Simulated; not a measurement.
# BeCl2 (model cell, started as fluorite): following an unstable mode

Aim: this structure of BeCl2 (model cell, started as fluorite) is to be tested for unstable modes, and one is followed downhill.

Main program and level: unnamed code; DFT PBEsol, scalar-relativistic, plane waves, PAW; PAW set soft_1.

The structure was built from a prototype and need not be the compound's stable phase.

### Step 1. The structure

The structure is cubic, space group Fm-3m (No. 225). The conventional cell has a = 5.921 Å, b = 5.921 Å, c = 5.921 Å, α = 90.00°, β = 90.00°, γ = 90.00°. Nearest to Be lie 8 Cl at 2.56 Å. Cl has 4 Be at 2.56 Å nearest. Farther neighbours and most contacts between anions are not listed.

As a file:

```cif
data_structure
_symmetry_space_group_name_H-M 'P 1'
_symmetry_Int_Tables_number 1
_cell_length_a 4.1865
_cell_length_b 4.1865
_cell_length_c 4.1865
_cell_angle_alpha 60.000
_cell_angle_beta 60.000
_cell_angle_gamma 60.000
_cell_volume 51.89
loop_
_atom_site_label
_atom_site_type_symbol
_atom_site_fract_x
_atom_site_fract_y
_atom_site_fract_z
_atom_site_occupancy
Be1 Be 0.00000 0.00000 0.00000 1
Cl2 Cl 0.25000 0.25000 0.25000 1
Cl3 Cl 0.75000 0.75000 0.75000 1
```

### Step 2. The dispersion

The cell comes from relaxations at this level that are not shown. Stability and thermal properties need the whole zone. Linear response on a 4×4×4 q mesh gives force constants as far as a supercell of that size would, and the tensors from the zone-centre run are typed in so that the long-range dipole term is interpolated apart.

Contents of input.yaml:

```yaml
crystal:
  lattice:
    - [0.0, 2.960324773, 2.960324773]
    - [2.960324773, 0.0, 2.960324773]
    - [2.960324773, 2.960324773, 0.0]
  atoms:
    - { symbol: Be, position: [0.0, 0.0, 0.0] }
    - { symbol: Cl, position: [0.25, 0.25, 0.25] }
    - { symbol: Cl, position: [0.75, 0.75, 0.75] }
kpoints:
  mp_grid: { grid: [8, 8, 8] }
hamiltonian:
  xc: pbesol
  pseudopotentials: { kind: paw, paw: { folder: soft_1 }, xc_functional: pbe }
scf:
  occupations: { method: fixed }
output:
  eigenvalues: true
phonons:
  method: dfpt
  qmesh: [4, 4, 4]
  temperatures: { t_max: 1000, t_step: 50 }
  qpath:
    path:
      - [[0.0, 0.0, 0.0], [0.5, 0.0, 0.5], [0.625, 0.25, 0.625]]
      - [[0.375, 0.375, 0.75], [0.0, 0.0, 0.0], [0.5, 0.5, 0.5], [0.5, 0.25, 0.75], [0.5, 0.0, 0.5]]
    npoints: 10
  non_analytic_term:
    high_frequency_dielectric_tensor: [[4.5976, 0.0, 0.0], [0.0, 4.5976, 0.0], [0.0, 0.0, 4.5976]]
    born_effective_charges:
      - { species: Be, tensor: [[2.9149, 0.0, 0.0], [0.0, 2.9149, 0.0], [0.0, 0.0, 2.9149]] }
      - { species: Cl, tensor: [[-1.4575, 0.0, 0.0], [0.0, -1.4575, 0.0], [0.0, 0.0, -1.4575]] }
      - { species: Cl, tensor: [[-1.4575, 0.0, 0.0], [0.0, -1.4575, 0.0], [0.0, 0.0, -1.4575]] }
    source: "zone-centre run at this cell"
```

The run is started by

```console
$ dft run input.yaml --threads 4 --pin off --max-ram 10240MiB --backend cpu --events-out ev --progress --plain --runs-dir out
```

Numbers of over 12 decimals in the logs are rounded to 6 here.

What it wrote:

```text
Warning: phonons: the dynamical matrix that this run interpolates holds no multipole term above the dipole-dipole one, and a site of this crystal is no centre of inversion, so its interpolated transverse optical and acoustic branches and sound speeds can stay off near Gamma, and the density of states and the thermodynamics with them. What a run solves at a wave vector of phonons.qpoints, Gamma apart, where the deck admits one, is free of this, and under fd what a larger phonons.supercell samples
Engine: dft, x86_64-unknown-linux-gnu
Pseudopotentials: kind: paw
Pseudopotential: Be, paw, valence charge 2, recommended cutoff 420 eV (normal), soft_1/Be.paw
Pseudopotential: Cl, paw, valence charge 7, recommended cutoff 420 eV (normal), soft_1/Cl.paw
Functional definition: PBEsol
  exchange = pbesol_x
  correlation = pbesol_c
Crystal: 3 atoms, lattice volume = 51.886 Å³
Basis set: ecut = 420 eV, 965 PW (Γ), exchange–correlation on 60×60×60 points (8 copies of the dense FFT grid, shifted against one another)
Bands: 12, of which v1, the nominal top of the filled ones, is band 8 counted from 1 (7 counted from 0)
Symmetry: 48 space group operations
k-points: 29 of 512
Non-local potential: Be, projectors of the file, l = 0: 2, l = 1: 2, l = 2: 1
Non-local potential: Cl, projectors of the file, l = 0: 2, l = 1: 2, l = 2: 1
PAW form: soft (Blöchl's): semilocal exchange-correlation on the pseudo side does not see the compensation charge
PAW frozen core: Be, regenerated for the run's functional, and the local potential with it (the file was generated under x = pbe(κ = 0.804, μ = 0.219515), c = pbe(β = 0.066725))
PAW frozen core: Cl, regenerated for the run's functional, and the local potential with it (the file was generated under x = pbe(κ = 0.804, μ = 0.219515), c = pbe(β = 0.066725))
PAW one-centre angular grid: Be, 110 points (default); XC on 64 Gauss nodes
PAW one-centre angular grid: Cl, 110 points (default); XC on 64 Gauss nodes
Initial density: superposition of atomic densities (chi_scale 0.1, normalization cell, long waves kept (reshape's long-wave potential 0.00 eV rms))
Initial wavefunctions: pseudopotential atomic-orbital guess
Functional: x = pbesol(κ = 0.804, μ = 0.123457), c = pbesol(β = 0.046)
SCF iter   1: F=—  HF=-2213.327184 eV  |F-HF|=—  |Δ(HF+E_count)|=         —  Δρ=2.76e-2  dr2=5.98e-1  ethr=3.10e-3  ⟨swp⟩=5.3  Hψ=2081  notcnv=0  defer=24
preconditioner: auto → none  [insulator: Δε(μ)=2.437 eV  Ē_g=11.608 eV  n_scr=14 (ndim 8)  ℏωp=20.6 eV  f_vac=0.003  ε∞_Penn≈4.2]
SCF iter   2: F=—  HF=-2213.160932 eV  |F-HF|=—  |Δ(HF+E_count)|=   1.66e-1  Δρ=1.17e-2  dr2=4.49e-2  ethr=3.10e-3  ⟨swp⟩=2.8  Hψ=854  notcnv=0  defer=43
SCF iter   3: F=—  HF=-2213.155064 eV  |F-HF|=—  |Δ(HF+E_count)|=   5.87e-3  Δρ=4.81e-3  dr2=7.97e-3  ethr=2.81e-4  ⟨swp⟩=2.9  Hψ=599  notcnv=0  defer=51
SCF iter   4: F=—  HF=-2213.155139 eV  |F-HF|=—  |Δ(HF+E_count)|=   7.48e-5  Δρ=9.87e-4  dr2=3.68e-4  ethr=4.98e-5  ⟨swp⟩=2.0  Hψ=417  notcnv=0  defer=51
SCF iter   5: F=—  HF=-2213.155217 eV  |F-HF|=—  |Δ(HF+E_count)|=   7.82e-5  Δρ=1.00e-4  dr2=2.47e-6  ethr=2.30e-6  ⟨swp⟩=3.0  Hψ=642  notcnv=0  defer=52
SCF iter   6: F=—  HF=-2213.155224 eV  |F-HF|=—  |Δ(HF+E_count)|=   7.37e-6  Δρ=2.53e-5  dr2=2.06e-7  ethr=1.55e-8  ⟨swp⟩=2.3  Hψ=553  notcnv=0
SCF iter   7: F=—  HF=-2213.155219 eV  |F-HF|=—  |Δ(HF+E_count)|=   5.70e-6  Δρ=8.63e-6  dr2=1.62e-8  ethr=1.29e-9  ⟨swp⟩=1.8  Hψ=483  notcnv=0
SCF iter   8: F=—  HF=-2213.155219 eV  |F-HF|=—  |Δ(HF+E_count)|=   4.23e-9  Δρ=2.98e-7  dr2=2.14e-11  ethr=1.01e-10  ⟨swp⟩=1.6  Hψ=451  notcnv=0
SCF iter   9: F=-2213.155219 eV  HF=-2213.155219 eV  |F-HF|=4.55e-13  |Δ(HF+E_count)|=  7.28e-11  Δρ=1.12e-7  dr2=2.90e-12  ethr=1.00e-12  ⟨swp⟩=7.5  Hψ=2118  notcnv=0
SCF 1 converged in 9 iterations: F = -2213.155219 eV  dr2 = 2.90e-12
  greatest PAW one-centre occupation: 0.909 electrons in one spin orbital (limit 2), on the Cl atom at site 2 (counted from 0), in its partial waves of l = 0
NSCF: frozen V_eff on 29 k-points
NSCF: frozen V_eff on 59 k-points
DFPT response loops at q = (0, 0, 0) (fractional): preconditioner auto → none (the input reference at scf.mixing.eps_inf says where Resta's filter doesn't serve); β = 0.50; Broyden in place of MSR1
NSCF: frozen V_eff on 576 k-points
DFPT response loops at q = (0, 0, 0.25) (fractional): mixed as the last ones told, above
NSCF: frozen V_eff on 300 k-points
DFPT response loops at q = (0, 0, -0.5) (fractional): preconditioner auto → Resta (q_TF=auto, 2.243 Å⁻¹)  ε∞=5.6 (no band partly filled); β = 1.00, the filter's whole step (`scf.mixing.beta` (0.50) is not read by the response loops at its default; to damp them type it under 1.00, their step now; it binds the ground state too); Broyden in place of MSR1
NSCF: frozen V_eff on 328 k-points
DFPT response loops at q = (0, 0.25, 0.25) (fractional): preconditioner auto → none (the input reference at scf.mixing.eps_inf says where Resta's filter doesn't serve); β = 0.50; Broyden in place of MSR1
NSCF: frozen V_eff on 1024 k-points
DFPT response loops at q = (0, 0.25, -0.5) (fractional): preconditioner auto → Resta (q_TF=auto, 2.243 Å⁻¹)  ε∞=5.6 (no band partly filled); β = 1.00, the filter's whole step (`scf.mixing.beta` (0.50) is not read by the response loops at its default; to damp them type it under 1.00, their step now; it binds the ground state too); Broyden in place of MSR1
NSCF: frozen V_eff on 576 k-points
DFPT response loops at q = (0, 0.25, -0.25) (fractional): mixed as the last ones told, above
NSCF: frozen V_eff on 190 k-points
DFPT response loops at q = (0, -0.5, -0.5) (fractional): mixed as the last ones told, above
NSCF: frozen V_eff on 328 k-points
DFPT response loops at q = (0.25, -0.5, -0.25) (fractional): mixed as the last ones told, above
SCF converged after 9 iterations
Free energy (F): -2213.155219 eV
Harris-Foulkes:  -2213.155219 eV  (|F-HF|=4.55e-13)
Internal energy: -2213.155219 eV  (E = F + TS)
E sigma→0 (E₀):  -2213.155219 eV
Fermi energy:    5.029420 eV
--- Per-component energies (eV) ---
  E_band       = -17.191855
  E_kinetic    = 322.571150
  E_local      = -408.778625  (includes V_loc(G=0)·N_el)
  E_nonlocal   = 66.370954
  E_hartree    = 130.555463
  E_xc         = -231.725889
  E_vxc        = -251.308996  (∫ρ·V_xc dr)
  E_paw        = -1339.142650  (= ΣΔE_a)
  E_vpaw       = -7.157497  (= ΣTr[D̂ρ^β])
  E_aug_tail   = 0.000248  (compensation charges beyond the density's cutoff)
  E_ewald      = -753.172265
  E_core_change = 0.166396  (= ΣΔE_core)
  E_smearing   = -0.000000  (= −TS)
  E_closure    = -0.000000  (closes the sum)
  Σ components = -2213.155219   (vs F -2213.155219, Δ=0.00e0)
--- Band table (eV; the first three rows and the last of 29) ---
  k-point 0: bands = [... 4 lower, 1.1868, 3.4621, 3.4621, 3.4621, 6.9798, 8.4281, 8.4281, 8.4281]
  k-point 1: bands = [... 4 lower, 1.1977, 3.0875, 3.2820, 3.2820, 7.5430, 8.6726, 8.6726, 8.6805]
  k-point 2: bands = [... 4 lower, 1.2542, 2.4016, 2.8438, 2.8438, 8.3687, 9.3563, 9.3563, 9.7560]
  k-point 28: bands = [... 4 lower, 1.7273, 1.7273, 4.6729, 4.7847, 8.2719, 10.2668, 11.3863, 11.3863]
--- Phonons (Γ-DFPT): 2 representative perturbations + reference (Σ response iterations 6) ---
  ASR residual: 8.246e-5 → 0.000e0 eV/Å²; symmetrization residual: 1.242e-7 eV/Å²
  ASR residual per site (eV/Å²): 7.22e-5 8.25e-5 8.25e-5
  Γ frequencies (cm⁻¹): -291.76 -291.76 -291.76 0.00 0.00 0.00 219.28 219.28 219.28
--- Phonons (arbitrary-q DFPT): 8 irreducible q on the 4×4×4 mesh ---
  q = [0.0000, 0.0000, 0.0000] (star 1, of the zone-centre solve; hermiticity 6.60e-8, symmetrization 1.50e-13): -291.76 -291.76 -291.76 -0.00 0.00 0.00 219.28 219.28 219.28
  q = [0.0000, 0.0000, 0.2500] (star 8, 2 solved perturbations on 288 of 512 k-point pairs; hermiticity 6.16e-8, symmetrization 2.72e-13): -310.46 -310.46 -123.29 107.46 107.46 195.14 216.82 216.82 320.77
  q = [0.0000, 0.0000, -0.5000] (star 4, 2 solved perturbations on 150 of 512 k-point pairs; hermiticity 5.41e-8, symmetrization 3.50e-13): -326.71 -326.71 -221.96 166.56 166.56 193.12 200.97 200.97 292.03
  q = [0.0000, 0.2500, 0.2500] (star 6, 4 solved perturbations in 528 linear systems a pass and spin channel, the states on 164 of 512 k-point pairs; hermiticity 1.64e-7, symmetrization 2.07e-14): -323.62 -323.62 -131.08 -131.08 -54.13 227.84 263.30 263.30 381.90
  q = [0.0000, 0.2500, -0.5000] (star 24, 4 solved perturbations in 1600 linear systems a pass and spin channel, the states on 512 of 512 k-point pairs; hermiticity 4.53e-8, symmetrization 1.13e-13): -330.11 -308.21 -209.68 -170.25 -118.27 236.56 264.21 273.74 301.52
  q = [0.0000, 0.2500, -0.2500] (star 12, 4 solved perturbations in 904 linear systems a pass and spin channel, the states on 288 of 512 k-point pairs; hermiticity 4.41e-8, symmetrization 1.43e-13): -316.68 -311.32 -182.46 -140.36 112.48 198.19 220.13 246.90 303.59
  q = [0.0000, -0.5000, -0.5000] (star 3, 4 solved perturbations in 308 linear systems a pass and spin channel, the states on 95 of 512 k-point pairs; hermiticity 5.66e-8, symmetrization 7.10e-14): -333.81 -333.81 -271.46 -197.88 -197.88 286.23 286.23 311.55 383.43
  q = [0.2500, -0.5000, -0.2500] (star 6, 4 solved perturbations in 502 linear systems a pass and spin channel, the states on 164 of 512 k-point pairs; hermiticity 7.99e-8, symmetrization 4.95e-14): -328.64 -236.04 -228.92 -225.76 -225.76 237.15 237.15 295.52 305.48
  sum rule: each row above includes the acoustic sum rule's correction from the zone centre's row sums; it moved no ω² by more than (1.48 cm⁻¹)²
  mesh force constants: q→R imaginary residual 1.98e-17; ASR residual 8.246e-5 → 0.000e0 eV/Å²; symmetrization residual 6.661e-15 eV/Å²
  interpolated dispersion: 63 rows × 9 modes
  density of states and harmonic sums: on the 20×20×20 q-mesh, interpolated from the force constants of a 4×4×4 supercell (with the dipole–dipole term of supplied tensors)
  largest difference from the sums on the solved wave vectors: F 2.28e-2 eV, S 2.85e-5 and C_V 7.93e-6 eV/K
  zero-point energy: 0.068550 eV/cell   skipped modes (ω ≤ 0): 1105, of them read as no rigid motion or as one in doubt: 1102 (4.387e0 modes/cell left out, lowest -333.96 cm⁻¹)   left out of the sums: 4.87e-1 of the cell's modes: C_V's classical limit lies that fraction below 3 k_B per atom; for a crystal, a wire or a layer, F and S can be off by more, and a phonons.interpolated_qmesh denser along its periods is the remedy for the sampling
```

Wall time 41 s (4 threads of Intel Xeon Platinum 8488C (Sapphire Rapids), shared host); peak memory 1.1 GiB; 2.6 min of CPU time.

In the SCF lines HF is the Harris–Foulkes energy and dr2 the Hartree energy of the density residual, in eV; the loop may stop once dr2 is under the threshold and the program's other checks hold. Hψ counts applications of the Hamiltonian.

This step gave:

```yaml
gap_on_the_k_mesh: 1.900 eV
volume_per_atom: 17.30 Å³
sum_rule_residual_before_enforcement: 8.25e-5 eV/Å²
lowest_frequency_on_the_path: -334.0 cm⁻¹
point_group: m-3m
highest_frequency_on_the_path_or_at_a_solved_wavevector: 383.4 cm⁻¹
highest_optical_mode_at_the_zone_centre_no_lo_to_term: 219.3 cm⁻¹
lowest_optical_zone_centre_mode: -291.8 cm⁻¹
lowest_mode_on_the_q_mesh_acoustic_modes_at_gamma_apart: -333.8 cm⁻¹
```

Frequencies (cm⁻¹) solved at each irreducible wavevector; negative means imaginary. Frequencies by wavevector, by row:

| q in reciprocal lattice units | star | mode 1 | mode 2 | mode 3 | mode 4 | mode 5 | mode 6 | mode 7 | mode 8 | mode 9 |
| --- | --- | --- | --- | --- | --- | --- | --- | --- | --- | --- |
| 0 0 0 | 1 | -291.8 | -291.8 | -291.8 | 0 | 0 | 0 | 219.3 | 219.3 | 219.3 |
| 0 0 0.25 | 8 | -310.5 | -310.5 | -123.3 | 107.5 | 107.5 | 195.1 | 216.8 | 216.8 | 320.8 |
| 0 0 -0.5 | 4 | -326.7 | -326.7 | -222 | 166.6 | 166.6 | 193.1 | 201 | 201 | 292 |
| 0 0.25 0.25 | 6 | -323.6 | -323.6 | -131.1 | -131.1 | -54.1 | 227.8 | 263.3 | 263.3 | 381.9 |
| 0 0.25 -0.5 | 24 | -330.1 | -308.2 | -209.7 | -170.2 | -118.3 | 236.6 | 264.2 | 273.7 | 301.5 |
| 0 0.25 -0.25 | 12 | -316.7 | -311.3 | -182.5 | -140.4 | 112.5 | 198.2 | 220.1 | 246.9 | 303.6 |
| 0 -0.5 -0.5 | 3 | -333.8 | -333.8 | -271.5 | -197.9 | -197.9 | 286.2 | 286.2 | 311.6 | 383.4 |
| 0.25 -0.5 -0.25 | 6 | -328.6 | -236 | -228.9 | -225.8 | -225.8 | 237.2 | 237.2 | 295.5 | 305.5 |

Interpolated from a 4×4×4 q mesh, with the LO-TO term (at Γ the limit along the path; where Γ stands inside the path, tables give the limit on arrival). Phonon branches along the path, in cm⁻¹:

| point | branch 1 | branch 2 | branch 3 | branch 4 | branch 5 | branch 6 | branch 7 | branch 8 | branch 9 |
| --- | --- | --- | --- | --- | --- | --- | --- | --- | --- |
| Γ | -292 | -292 | 0 | 0 | 0 | 219 | 219 | 219 | 366 |
| halfway | -324 | -324 | -131 | -131 | -54 | 228 | 263 | 263 | 382 |
| X | -334 | -334 | -272 | -198 | -198 | 286 | 286 | 312 | 383 |
| halfway | -334 | -321 | -265 | -201 | -185 | 282 | 283 | 311 | 344 |
| U | -333 | -284 | -248 | -228 | -147 | 262 | 270 | 274 | 308 |
| jump to K | -333 | -284 | -248 | -228 | -147 | 262 | 270 | 274 | 308 |
| halfway | -327 | -299 | -142 | -36 | 166 | 180 | 203 | 236 | 318 |
| Γ | -292 | -292 | 0 | 0 | 0 | 219 | 219 | 219 | 366 |
| halfway | -310 | -310 | -123 | 108 | 108 | 195 | 217 | 217 | 321 |
| L | -327 | -327 | -222 | 167 | 167 | 193 | 201 | 201 | 292 |
| halfway | -329 | -298 | -238 | -114 | -103 | 209 | 237 | 271 | 295 |
| W | -329 | -236 | -229 | -226 | -226 | 237 | 237 | 296 | 306 |
| halfway | -333 | -307 | -259 | -207 | -177 | 267 | 290 | 310 | 311 |
| X | -334 | -334 | -272 | -198 | -198 | 286 | 286 | 312 | 383 |

The phonon branches as a text plot (rows in cm⁻¹):

```
    368 |**************             ******                     **
    339 |              *         ***      **                  *
    309 |         ***************           ****      ***********
    279 |       ************                    *********   *****
    249 |   *****         *******                   **********
    219 |***   *           ***** ***************  *******
    189 |  * **              *******       ***********
    159 |   *                   **             ****
    129 |    **                *  **         **    *
     99 |  *                 **            **       *
     70 | *                         *     *
     40 |                        *****   *
     10 |*                           ****
    -20 | *                 *        *  *
    -50 |  *   *                *   *    **          *
    -80 |   *                     **       *
   -110 |    **            *   * *          *         *
   -140 |      **         *     *                      *
   -170 |        *      **   ***             **         *   ***
   -199 |        ********   ***                *         * * ****
   -229 |         **     ***                    *************
   -259 |           ********                            *  ******
   -289 |**              ** *   ***********           **    **
   -319 |  **************************      **********************
         Γ           X  U|K            Γ         L        W     X
```

Symmetry leaves 8 wavevectors to solve. The lowest mode among them, the acoustic zeros apart, lies at q = (0, -0.5, -0.5) and is imaginary, 333.8i cm⁻¹, so the energy falls along it.

### Step 3. The mode frozen in, largest atomic shift 0 Å

The mode followed lies at q = (0, -0.5, -0.5) with frequency 333.8i cm⁻¹ and is 2-fold degenerate, the softest among the wavevectors solved. At small amplitude the distorted cell has space group no. 59 by a symmetry search on the positions. The undistorted cell that holds it gives the zero of energy on the same k mesh.

System of this step: BeCl2 (model cell, started as fluorite). The structure is cubic, space group Fm-3m (No. 225). Conventional cell: a = 5.921 Å, b = 5.921 Å, c = 5.921 Å, α = 90.00°, β = 90.00°, γ = 90.00°. Be has 8 Cl at 2.56 Å nearest. Nearest to Cl lie 4 Be at 2.56 Å. Farther neighbours and most contacts between anions are not listed.

Contents of input.yaml:

```yaml
crystal:
  lattice:
    - [0.0, -2.960324773, -2.960324773]
    - [0.0, 2.960324773, -2.960324773]
    - [5.920649546, 0.0, 0.0]
  atoms:
    - { symbol: Be, position: [0.5, 0.5, 0.5] }
    - { symbol: Be, position: [0.0, 0.0, 0.0] }
    - { symbol: Cl, position: [0.0, 0.5, 0.75] }
    - { symbol: Cl, position: [0.5, 0.0, 0.25] }
    - { symbol: Cl, position: [0.0, 0.5, 0.25] }
    - { symbol: Cl, position: [0.5, 0.0, 0.75] }
kpoints:
  mp_grid: { grid: [6, 6, 4] }
hamiltonian:
  xc: pbesol
  pseudopotentials: { kind: paw, paw: { folder: soft_1 }, xc_functional: pbe }
scf:
  occupations: { method: gaussian, width: 0.02 }
output:
  forces: true
  stress: true
  eigenvalues: true
```

What it wrote:

```text
[...]
Crystal: 6 atoms, lattice volume = 103.771 Å³
Basis set: ecut = 420 eV, 1963 PW (Γ), exchange–correlation on 60×60×80 points (8 copies of the dense FFT grid, shifted against one another)
Bands: 22, of which v1, the nominal top of the filled ones, is band 16 counted from 1 (15 counted from 0)
Symmetry: 32 space group operations
[...]
k-points: 30 of 144
[...]
k-point 0: bands = [... 12 lower, 3.4624, 4.4561, 4.4561, 5.0298, 6.9294, 6.9798, 8.4280, 8.4281, ... 1 higher]
  k-point 1: bands = [... 12 lower, 3.6256, 4.3104, 4.3104, 4.3207, 7.0693, 7.5200, 8.3035, 8.9873, ... 1 higher]
  k-point 2: bands = [... 12 lower, 3.9721, 3.9721, 3.9721, 3.9721, 7.4310, 7.4310, 8.8214, 8.8214, ... 1 higher]
  k-point 29: bands = [... 12 lower, 4.6732, 4.6732, 4.7850, 4.7850, 8.2719, 8.2719, 10.2668, 10.2668, ... 1 higher]
[key lines of the parts left out:]
SCF converged after 7 iterations
Free energy (F): -4426.309328 eV
Fermi energy:    5.979582 eV
P = ⅓ Tr σ = -0.0046 GPa (-0.046 kbar)
```

Wall time 0.71 s (4 threads); peak memory 0.52 GiB.

Numbers from this step:

```yaml
pressure: -0.004605 GPa
energy_from_the_undistorted_cell: 0 meV/atom
```

At this level the gap is 1.90 eV on the k-mesh of the self-consistent run, which can miss the band edges.

(Part 1 of 3 ends here.)

[Logs are printed without paths, hosts, clocks, repeated set-up lines and the standing remarks that a program may print on its own settings, such as how far it seeks lower states.]

[Hosts, paths, dates, database ids (printed as entryN), source tags and the programs' standing remarks are cut or masked in the printed files.]
